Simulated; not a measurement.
```
Simulated STM of Pt(110)-(1x3)-Ag surface alloy
1.0
    11.76000    0.00000    0.00000
     0.00000    2.77186    0.00000
     0.00000    0.00000   22.98772
Pt Ag
14 1
Direct
  0.00000 0.00000 0.36976
  0.33333 0.00000 0.36976
  0.66667 0.00000 0.36976
  0.16667 0.50000 0.43005
  0.50000 0.50000 0.43005
  0.83333 0.50000 0.43005
  0.00033 0.00000 0.49136
  0.33300 0.00000 0.49136
  0.66667 0.00000 0.49505
  0.16667 0.50000 0.55961
  0.50690 0.50000 0.55819
  0.82643 0.50000 0.55819
  0.99421 0.00000 0.60987
  0.33912 0.00000 0.60987
  0.66667 0.00000 0.62730
# method: plane-wave DFT, PBE, built-in PAW; Tersoff-Hamann images (and 1 further level or step)
# program: unnamed code
# settings of one run: cutoff 420 eV, 6×22×1 k-mesh, Fermi-Dirac occupations, smearing width 0.05 eV, surface Pt(110)-(1x3)-Ag surface alloy, biases (-0.05, -0.4, -1.2, 0.05, 0.4, 1.2) V, heights (3, 4.5) Å
# cost: 4 runs, 8.1 min in all on 4 threads of Arm Neoverse V2, shared host (the runs of this entry)
# notes: The program’s warnings: xc potential rough in thin density. Windows of 0.1 eV or less hold few states of the mesh, so their images are sensitive to sampling. The in-plane cell was held at the value typed in, not relaxed. Spin-orbit coupling is left out, which matters for the bands of elements this heavy.
# work function: 4.93 eV
# filled states, sample bias -0.05 V, setpoint the mean density at 3 Å: corrugation 0.59 Å, highest over Pt
# filled states, sample bias -0.05 V, setpoint the mean density at 4.5 Å: corrugation 0.37 Å, highest over Pt
# filled states, sample bias -0.4 V, setpoint the mean density at 3 Å: corrugation 0.51 Å, highest over Pt
# filled states, sample bias -0.4 V, setpoint the mean density at 4.5 Å: corrugation 0.28 Å, highest over Ag
# filled states, sample bias -1.2 V, setpoint the mean density at 3 Å: corrugation 0.53 Å, highest over Ag
# filled states, sample bias -1.2 V, setpoint the mean density at 4.5 Å: corrugation 0.32 Å, highest over Ag
# empty states, sample bias +0.05 V, setpoint the mean density at 3 Å: corrugation 1.0 Å, highest over Ag
# empty states, sample bias +0.05 V, setpoint the mean density at 4.5 Å: corrugation 0.73 Å, highest over Ag
# empty states, sample bias +0.4 V, setpoint the mean density at 3 Å: corrugation 0.53 Å, highest over Ag
# empty states, sample bias +0.4 V, setpoint the mean density at 4.5 Å: corrugation 0.32 Å, highest over Ag
# empty states, sample bias +1.2 V, setpoint the mean density at 3 Å: corrugation 0.73 Å, highest over Ag
# empty states, sample bias +1.2 V, setpoint the mean density at 4.5 Å: corrugation 0.53 Å, highest over Ag
```

[Logs are printed without paths, hosts, clocks, repeated set-up lines and the standing remarks that a program may print on its own settings, such as how far it seeks lower states.]

[Hosts, paths, dates, database ids (printed as entryN), source tags and the programs' standing remarks are cut or masked in the printed files.]
